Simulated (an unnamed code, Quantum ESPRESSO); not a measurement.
# 1T-BiSCl, 1 layer: capacitance across a vacuum gap, part 3 of 5

How does the Fermi level of 1T-BiSCl, 1 layer move as charge is added against a counter-electrode?

Quantum ESPRESSO 7.5; plane-wave DFT, PBE, GBRV ultrasoft pseudopotentials; geometry by the unnamed code with PAW datasets.

So far. Step 3 (SCF with pw.x: charge -0.0432 e): Inside the slab this potential holds the local part of the pseudopotentials, which can be repulsive at the nuclei; only its value in the vacuum has a meaning of its own. Step 3 (SCF with pw.x: charge -0.0432 e): Gauss's law asks for a slope of 180.95 q/A = -0.544 eV/Å in the gap; the run gives -0.542.

## (4) Ground state: charge -0.0216 e

The charge is stepped; where the run before has converged, its density is the start.

Contents of q1.in:

```
&control
  prefix = 'q1'
  outdir = './out'
  pseudo_dir = './pseudo'
  calculation = 'scf'
  tprnfor = .true.
/
&system
  ibrav = 0
  nat = 3
  ntyp = 3
  ecutwfc = 40
  ecutrho = 200
  occupations = 'smearing'
  smearing = 'fd'
  degauss = 0.004
  assume_isolated = 'esm'
  esm_bc = 'bc3'
  tot_charge = -0.0216
/
&electrons
  conv_thr = 1e-08
  mixing_beta = 0.4
  electron_maxstep = 120
  mixing_mode = 'local-TF'
  startingpot = 'file'
/
ATOMIC_SPECIES
  Cl  35.4500  cl_pbe_v1.4.uspp.F.UPF
  Bi  208.9804  bi_pbe_v1.uspp.F.UPF
  S   32.0600  s_pbe_v1.4.uspp.F.UPF
CELL_PARAMETERS angstrom
  4.07420961645554 0.00000000000000 0.00000000000000
  -2.03710480822777 3.52836902819335 -0.00000000000000
  0.00000000000000 -0.00000000000000 18.80923411790000
ATOMIC_POSITIONS crystal
  Cl  0.666666666667 0.333333333333 0.075064977460
  Bi  0.000000000000 0.000000000000 0.168490556555
  S   0.333333333333 0.666666666667 0.243927277216
K_POINTS automatic
  24 24 1 0 0 0
```

Run with:

```console
cp -r out/q0.save out/q1.save
OMP_NUM_THREADS=1 mpirun -n 4 pw.x -nk 4 -in q1.in > q1.out
```

What it wrote:

```text
[banner, memory and clock lines left out]
Program PWSCF v.7.5 starts
[...]
Message from routine setup:
[...]
number of electrons       =        28.02
     number of Kohn-Sham states=           18
     kinetic-energy cutoff     =      40.0000  Ry
     charge density cutoff     =     200.0000  Ry
[...]
number of k points=    61  Fermi-Dirac smearing, width (Ry)=  0.0040
[...]
Dense  grid:    87215 G-vectors     FFT dimensions: (  36,  36, 162)
[...]
The initial density is read from file :
[...]
negative rho (up, down):  6.135E-02 0.000E+00
     Starting wfcs are   17 randomized atomic wfcs +    1 random wfcs
[...]
negative rho (up, down):  6.148E-02 0.000E+00
[...]
estimated scf accuracy    <       0.01285944 Ry
[...]
negative rho (up, down):  6.151E-02 0.000E+00
[...]
estimated scf accuracy    <       0.00612836 Ry
[...]
negative rho (up, down):  6.053E-02 0.000E+00
[...]
estimated scf accuracy    <       0.00050995 Ry
[...]
negative rho (up, down):  6.065E-02 0.000E+00
[...]
estimated scf accuracy    <       0.00021683 Ry
[...]
negative rho (up, down):  6.090E-02 0.000E+00
[...]
estimated scf accuracy    <       0.00007919 Ry
[...]
negative rho (up, down):  6.073E-02 0.000E+00
[...]
estimated scf accuracy    <       0.00006261 Ry
[...]
negative rho (up, down):  6.074E-02 0.000E+00
[...]
estimated scf accuracy    <       0.00002199 Ry
[...]
negative rho (up, down):  6.075E-02 0.000E+00
[...]
estimated scf accuracy    <       0.00001817 Ry
[...]
negative rho (up, down):  6.086E-02 0.000E+00
[...]
estimated scf accuracy    <       0.00002592 Ry
[...]
negative rho (up, down):  6.071E-02 0.000E+00
[...]
estimated scf accuracy    <       0.00002620 Ry
[...]
negative rho (up, down):  6.091E-02 0.000E+00
[...]
estimated scf accuracy    <       0.00001795 Ry
[...]
negative rho (up, down):  6.110E-02 0.000E+00
[...]
estimated scf accuracy    <       0.00000294 Ry
[...]
negative rho (up, down):  6.107E-02 0.000E+00
[...]
estimated scf accuracy    <       0.00000478 Ry
[...]
negative rho (up, down):  6.130E-02 0.000E+00
[...]
estimated scf accuracy    <       0.00000185 Ry
[...]
negative rho (up, down):  6.134E-02 0.000E+00
[...]
estimated scf accuracy    <       0.00000230 Ry
[...]
negative rho (up, down):  6.142E-02 0.000E+00
[...]
estimated scf accuracy    <       0.00000058 Ry
[...]
negative rho (up, down):  6.141E-02 0.000E+00
[...]
estimated scf accuracy    <       0.00000083 Ry
[...]
negative rho (up, down):  6.138E-02 0.000E+00
[...]
estimated scf accuracy    <       0.00000053 Ry
[...]
negative rho (up, down):  6.138E-02 0.000E+00
[...]
estimated scf accuracy    <       0.00000027 Ry
[...]
negative rho (up, down):  6.142E-02 0.000E+00
[...]
estimated scf accuracy    <       0.00000017 Ry
[...]
negative rho (up, down):  6.142E-02 0.000E+00
[...]
estimated scf accuracy    <       0.00000005 Ry
[...]
negative rho (up, down):  6.141E-02 0.000E+00
[...]
estimated scf accuracy    <       0.00000005 Ry
[...]
negative rho (up, down):  6.141E-02 0.000E+00
[...]
estimated scf accuracy    <       0.00000003 Ry
[...]
negative rho (up, down):  6.141E-02 0.000E+00
[...]
estimated scf accuracy    <       0.00000002 Ry
[...]
negative rho (up, down):  6.142E-02 0.000E+00
[...]
the Fermi energy is    -3.7801 ev
!    total energy              =    -242.81163239 Ry
     estimated scf accuracy    <          3.8E-09 Ry
     smearing contrib. (-TS)   =      -0.00011821 Ry
     internal energy E=F+TS    =    -242.81151418 Ry
[...]
one-electron contribution =   -4178.87062699 Ry
     hartree contribution      =    2092.04358280 Ry
     xc contribution           =     -82.43602722 Ry
     ewald contribution        =    1926.45155724 Ry
     convergence has been achieved in  25 iterations
     negative rho (up, down):  6.142E-02 0.000E+00
[...]
Total force =     0.002282     Total SCF correction =     0.000096
[...]
```

Numbers from this step:

```
Fermi energy                                                   : -3.780 eV
vacuum line at the lower end of the cell, over the Fermi level : 5.142 eV
slope of the potential above                                   : -0.2710 eV/Å
vacuum line at the upper end of the cell, over the Fermi level : 3.780 eV
```

The electrode's potential over the Fermi level goes from 2.613 to 3.780 eV, the far face's from 5.042 to 5.142 eV.

## (5) Ground state

q2.in is the input of step 4 with these lines changed:

```diff
@@ -1,3 +1,3 @@
 &control
-  prefix = 'q1'
+  prefix = 'q2'
   outdir = './out'
@@ -18,3 +18,3 @@
   esm_bc = 'bc3'
-  tot_charge = -0.0216
+  tot_charge = 0.0
 /
```

Run with:

```console
cp -r out/q1.save out/q2.save
OMP_NUM_THREADS=1 mpirun -n 4 pw.x -nk 4 -in q2.in > q2.out
```

What it wrote:

```text
[banner, memory and clock lines left out]
Program PWSCF v.7.5 starts
[...]
Message from routine setup:
[...]
number of electrons       =        28.00
     number of Kohn-Sham states=           18
     kinetic-energy cutoff     =      40.0000  Ry
     charge density cutoff     =     200.0000  Ry
[...]
number of k points=    61  Fermi-Dirac smearing, width (Ry)=  0.0040
[...]
Dense  grid:    87215 G-vectors     FFT dimensions: (  36,  36, 162)
[...]
The initial density is read from file :
[...]
negative rho (up, down):  6.137E-02 0.000E+00
     Starting wfcs are   17 randomized atomic wfcs +    1 random wfcs
[...]
negative rho (up, down):  6.149E-02 0.000E+00
[...]
estimated scf accuracy    <       0.01277768 Ry
[...]
negative rho (up, down):  6.153E-02 0.000E+00
[...]
estimated scf accuracy    <       0.00603172 Ry
[...]
negative rho (up, down):  6.060E-02 0.000E+00
[...]
estimated scf accuracy    <       0.00050304 Ry
[...]
negative rho (up, down):  6.069E-02 0.000E+00
[...]
estimated scf accuracy    <       0.00021690 Ry
[...]
negative rho (up, down):  6.088E-02 0.000E+00
[...]
estimated scf accuracy    <       0.00008281 Ry
[...]
negative rho (up, down):  6.074E-02 0.000E+00
[...]
estimated scf accuracy    <       0.00005795 Ry
[...]
negative rho (up, down):  6.075E-02 0.000E+00
[...]
estimated scf accuracy    <       0.00002040 Ry
[...]
negative rho (up, down):  6.075E-02 0.000E+00
[...]
estimated scf accuracy    <       0.00001586 Ry
[...]
negative rho (up, down):  6.073E-02 0.000E+00
[...]
estimated scf accuracy    <       0.00002524 Ry
[...]
negative rho (up, down):  6.085E-02 0.000E+00
[...]
estimated scf accuracy    <       0.00005021 Ry
[...]
negative rho (up, down):  6.105E-02 0.000E+00
[...]
estimated scf accuracy    <       0.00003526 Ry
[...]
negative rho (up, down):  6.121E-02 0.000E+00
[...]
estimated scf accuracy    <       0.00000589 Ry
[...]
negative rho (up, down):  6.118E-02 0.000E+00
[...]
estimated scf accuracy    <       0.00000634 Ry
[...]
negative rho (up, down):  6.134E-02 0.000E+00
[...]
estimated scf accuracy    <       0.00000230 Ry
[...]
negative rho (up, down):  6.136E-02 0.000E+00
[...]
estimated scf accuracy    <       0.00000032 Ry
[...]
negative rho (up, down):  6.137E-02 0.000E+00
[...]
estimated scf accuracy    <       0.00000023 Ry
[...]
negative rho (up, down):  6.137E-02 0.000E+00
[...]
estimated scf accuracy    <       0.00000015 Ry
[...]
negative rho (up, down):  6.143E-02 0.000E+00
[...]
estimated scf accuracy    <       0.00000012 Ry
[...]
negative rho (up, down):  6.144E-02 0.000E+00
[...]
estimated scf accuracy    <       0.00000099 Ry
[...]
negative rho (up, down):  6.143E-02 0.000E+00
[...]
estimated scf accuracy    <       0.00000010 Ry
[...]
negative rho (up, down):  6.144E-02 0.000E+00
[...]
estimated scf accuracy    <       0.00000002 Ry
[...]
negative rho (up, down):  6.144E-02 0.000E+00
[...]
the Fermi energy is    -5.7630 ev
!    total energy              =    -242.80461654 Ry
     estimated scf accuracy    <          2.5E-09 Ry
     smearing contrib. (-TS)   =      -0.00000000 Ry
     internal energy E=F+TS    =    -242.80461654 Ry
[...]
one-electron contribution =   -4176.67121889 Ry
     hartree contribution      =    2089.84032897 Ry
     xc contribution           =     -82.42528386 Ry
     ewald contribution        =    1926.45155724 Ry
     convergence has been achieved in  22 iterations
     negative rho (up, down):  6.144E-02 0.000E+00
[...]
Total force =     0.000215     Total SCF correction =     0.000148
[...]
```

Numbers from this step:

- Fermi energy: -5.763 eV
- vacuum line at the lower end of the cell, over the Fermi level: 6.045 eV
- slope of the potential above: 4.02e-4 eV/Å
- vacuum line at the upper end of the cell, over the Fermi level: 5.763 eV

The run needed 22 iterations to bring the estimated error under 1e-08 Ry.

The electrode's potential over the Fermi level goes from 3.780 to 5.763 eV, the far face's from 5.142 to 6.045 eV. The neutral sheet has a gap, in which the smearing places the Fermi level.

## (6) SCF with pw.x: charge 0.0216 e

q3.in is the input of step 5 with these lines changed:

```diff
@@ -1,3 +1,3 @@
 &control
-  prefix = 'q2'
+  prefix = 'q3'
   outdir = './out'
@@ -18,3 +18,3 @@
   esm_bc = 'bc3'
-  tot_charge = 0.0
+  tot_charge = 0.0216
 /
```

Run with:

```console
cp -r out/q2.save out/q3.save
OMP_NUM_THREADS=1 mpirun -n 4 pw.x -nk 4 -in q3.in > q3.out
```

What it wrote:

```text
[banner, memory and clock lines left out]
Program PWSCF v.7.5 starts
[...]
Message from routine setup:
[...]
number of electrons       =        27.98
     number of Kohn-Sham states=           18
     kinetic-energy cutoff     =      40.0000  Ry
     charge density cutoff     =     200.0000  Ry
[...]
number of k points=    61  Fermi-Dirac smearing, width (Ry)=  0.0040
[...]
Dense  grid:    87215 G-vectors     FFT dimensions: (  36,  36, 162)
[...]
The initial density is read from file :
[...]
negative rho (up, down):  6.140E-02 0.000E+00
     Starting wfcs are   17 randomized atomic wfcs +    1 random wfcs
[...]
negative rho (up, down):  6.153E-02 0.000E+00
[...]
estimated scf accuracy    <       0.01433988 Ry
[...]
negative rho (up, down):  6.158E-02 0.000E+00
[...]
estimated scf accuracy    <       0.00660169 Ry
[...]
negative rho (up, down):  6.061E-02 0.000E+00
[...]
estimated scf accuracy    <       0.00052243 Ry
[...]
negative rho (up, down):  6.067E-02 0.000E+00
[...]
estimated scf accuracy    <       0.00024352 Ry
[...]
negative rho (up, down):  6.088E-02 0.000E+00
[...]
estimated scf accuracy    <       0.00009340 Ry
[...]
negative rho (up, down):  6.077E-02 0.000E+00
[...]
estimated scf accuracy    <       0.00004815 Ry
[...]
negative rho (up, down):  6.077E-02 0.000E+00
[...]
estimated scf accuracy    <       0.00001883 Ry
[...]
negative rho (up, down):  6.089E-02 0.000E+00
[...]
estimated scf accuracy    <       0.00001860 Ry
[...]
negative rho (up, down):  6.108E-02 0.000E+00
[...]
estimated scf accuracy    <       0.00004079 Ry
[...]
negative rho (up, down):  6.135E-02 0.000E+00
[...]
estimated scf accuracy    <       0.00002668 Ry
[...]
negative rho (up, down):  6.144E-02 0.000E+00
[...]
estimated scf accuracy    <       0.00006676 Ry
[...]
negative rho (up, down):  6.145E-02 0.000E+00
[...]
estimated scf accuracy    <       0.00012970 Ry
[...]
negative rho (up, down):  6.135E-02 0.000E+00
[...]
estimated scf accuracy    <       0.00013823 Ry
[...]
negative rho (up, down):  6.138E-02 0.000E+00
[...]
estimated scf accuracy    <       0.00010341 Ry
[...]
negative rho (up, down):  6.141E-02 0.000E+00
[...]
estimated scf accuracy    <       0.00013450 Ry
[...]
negative rho (up, down):  6.128E-02 0.000E+00
[...]
estimated scf accuracy    <       0.00012394 Ry
[...]
negative rho (up, down):  6.129E-02 0.000E+00
[...]
estimated scf accuracy    <       0.00000231 Ry
[...]
negative rho (up, down):  6.129E-02 0.000E+00
[...]
estimated scf accuracy    <       0.00000540 Ry
[...]
negative rho (up, down):  6.138E-02 0.000E+00
[...]
estimated scf accuracy    <       0.00000094 Ry
[...]
negative rho (up, down):  6.147E-02 0.000E+00
[...]
estimated scf accuracy    <       0.00000094 Ry
[...]
negative rho (up, down):  6.149E-02 0.000E+00
[...]
estimated scf accuracy    <       0.00000049 Ry
[...]
negative rho (up, down):  6.148E-02 0.000E+00
[...]
estimated scf accuracy    <       0.00000003 Ry
[...]
negative rho (up, down):  6.149E-02 0.000E+00
[...]
estimated scf accuracy    <       0.00000016 Ry
[...]
negative rho (up, down):  6.149E-02 0.000E+00
[...]
estimated scf accuracy    <       0.00000007 Ry
[...]
negative rho (up, down):  6.149E-02 0.000E+00
[...]
the Fermi energy is    -7.6588 ev
!    total energy              =    -242.79335539 Ry
     estimated scf accuracy    <          4.8E-09 Ry
     smearing contrib. (-TS)   =      -0.00036711 Ry
     internal energy E=F+TS    =    -242.79298828 Ry
[...]
one-electron contribution =   -4174.49390339 Ry
     hartree contribution      =    2087.66135120 Ry
     xc contribution           =     -82.41199333 Ry
     ewald contribution        =    1926.45155724 Ry
     convergence has been achieved in  25 iterations
     negative rho (up, down):  6.149E-02 0.000E+00
[...]
Total force =     0.001712     Total SCF correction =     0.000208
[...]
```

Read from the output:

```
Fermi energy                                                   : -7.659 eV
vacuum line at the lower end of the cell, over the Fermi level : 6.878 eV
slope of the potential above                                   : 0.2719 eV/Å
vacuum line at the upper end of the cell, over the Fermi level : 7.659 eV
```

The electrode's potential over the Fermi level goes from 5.763 to 7.659 eV, the far face's from 6.045 to 6.878 eV. The neutral sheet has a gap, in which the smearing places the Fermi level.

## (7) Ground state: charge 0.0432 e

q4.in is the input of step 6 with these lines changed:

```diff
@@ -1,3 +1,3 @@
 &control
-  prefix = 'q3'
+  prefix = 'q4'
   outdir = './out'
@@ -18,3 +18,3 @@
   esm_bc = 'bc3'
-  tot_charge = 0.0216
+  tot_charge = 0.0432
 /
```

Run with:

```console
cp -r out/q3.save out/q4.save
OMP_NUM_THREADS=1 mpirun -n 4 pw.x -nk 4 -in q4.in > q4.out
```

What it wrote:

```text
[banner, memory and clock lines left out]
Program PWSCF v.7.5 starts
[...]
Message from routine setup:
[...]
number of electrons       =        27.96
     number of Kohn-Sham states=           18
     kinetic-energy cutoff     =      40.0000  Ry
     charge density cutoff     =     200.0000  Ry
[...]
number of k points=    61  Fermi-Dirac smearing, width (Ry)=  0.0040
[...]
Dense  grid:    87215 G-vectors     FFT dimensions: (  36,  36, 162)
[...]
The initial density is read from file :
[...]
negative rho (up, down):  6.144E-02 0.000E+00
     Starting wfcs are   17 randomized atomic wfcs +    1 random wfcs
[...]
negative rho (up, down):  6.157E-02 0.000E+00
[...]
estimated scf accuracy    <       0.01454775 Ry
[...]
negative rho (up, down):  6.160E-02 0.000E+00
[...]
estimated scf accuracy    <       0.00660444 Ry
[...]
negative rho (up, down):  6.064E-02 0.000E+00
[...]
estimated scf accuracy    <       0.00050967 Ry
[...]
negative rho (up, down):  6.069E-02 0.000E+00
[...]
estimated scf accuracy    <       0.00023519 Ry
[...]
negative rho (up, down):  6.091E-02 0.000E+00
[...]
estimated scf accuracy    <       0.00009635 Ry
[...]
negative rho (up, down):  6.081E-02 0.000E+00
[...]
estimated scf accuracy    <       0.00004060 Ry
[...]
negative rho (up, down):  6.081E-02 0.000E+00
[...]
estimated scf accuracy    <       0.00001693 Ry
[...]
negative rho (up, down):  6.103E-02 0.000E+00
[...]
estimated scf accuracy    <       0.00002185 Ry
[...]
negative rho (up, down):  6.112E-02 0.000E+00
[...]
estimated scf accuracy    <       0.00001582 Ry
[...]
negative rho (up, down):  6.130E-02 0.000E+00
[...]
estimated scf accuracy    <       0.00000525 Ry
[...]
negative rho (up, down):  6.133E-02 0.000E+00
[...]
estimated scf accuracy    <       0.00000194 Ry
[...]
negative rho (up, down):  6.144E-02 0.000E+00
[...]
estimated scf accuracy    <       0.00000051 Ry
[...]
negative rho (up, down):  6.146E-02 0.000E+00
[...]
estimated scf accuracy    <       0.00000043 Ry
[...]
negative rho (up, down):  6.151E-02 0.000E+00
[...]
estimated scf accuracy    <       0.00000021 Ry
[...]
negative rho (up, down):  6.150E-02 0.000E+00
[...]
estimated scf accuracy    <       0.00000014 Ry
[...]
negative rho (up, down):  6.151E-02 0.000E+00
[...]
estimated scf accuracy    <       0.00000006 Ry
[...]
negative rho (up, down):  6.154E-02 0.000E+00
[...]
the Fermi energy is    -8.7527 ev
!    total energy              =    -242.78031205 Ry
     estimated scf accuracy    <          9.8E-09 Ry
     smearing contrib. (-TS)   =      -0.00061084 Ry
     internal energy E=F+TS    =    -242.77970121 Ry
[...]
one-electron contribution =   -4172.30255454 Ry
     hartree contribution      =    2085.46977545 Ry
     xc contribution           =     -82.39847937 Ry
     ewald contribution        =    1926.45155724 Ry
     convergence has been achieved in  17 iterations
     negative rho (up, down):  6.154E-02 0.000E+00
[...]
Total force =     0.002963     Total SCF correction =     0.000289
[...]
```

Read from the output:

```
Fermi energy                                                   : -8.753 eV
vacuum line at the lower end of the cell, over the Fermi level : 6.902 eV
slope of the potential above                                   : 0.5433 eV/Å
vacuum line at the upper end of the cell, over the Fermi level : 8.752 eV
```

The electrode's potential over the Fermi level goes from 7.659 to 8.752 eV, the far face's from 6.878 to 6.902 eV.

(Continued in part 4 of 5.)

[Logs are printed without paths, hosts, clocks, repeated set-up lines and the standing remarks that a program may print on its own settings, such as how far it seeks lower states.]

[Hosts, paths, dates, database ids (printed as entryN), source tags and the programs' standing remarks are cut or masked in the printed files.]

[Maps of the electrostatic potential energy from the unnamed code leave out the sawtooth potential of an applied field or a dipole correction, so their vacuum need not be flat; planar profiles and work functions include it.]
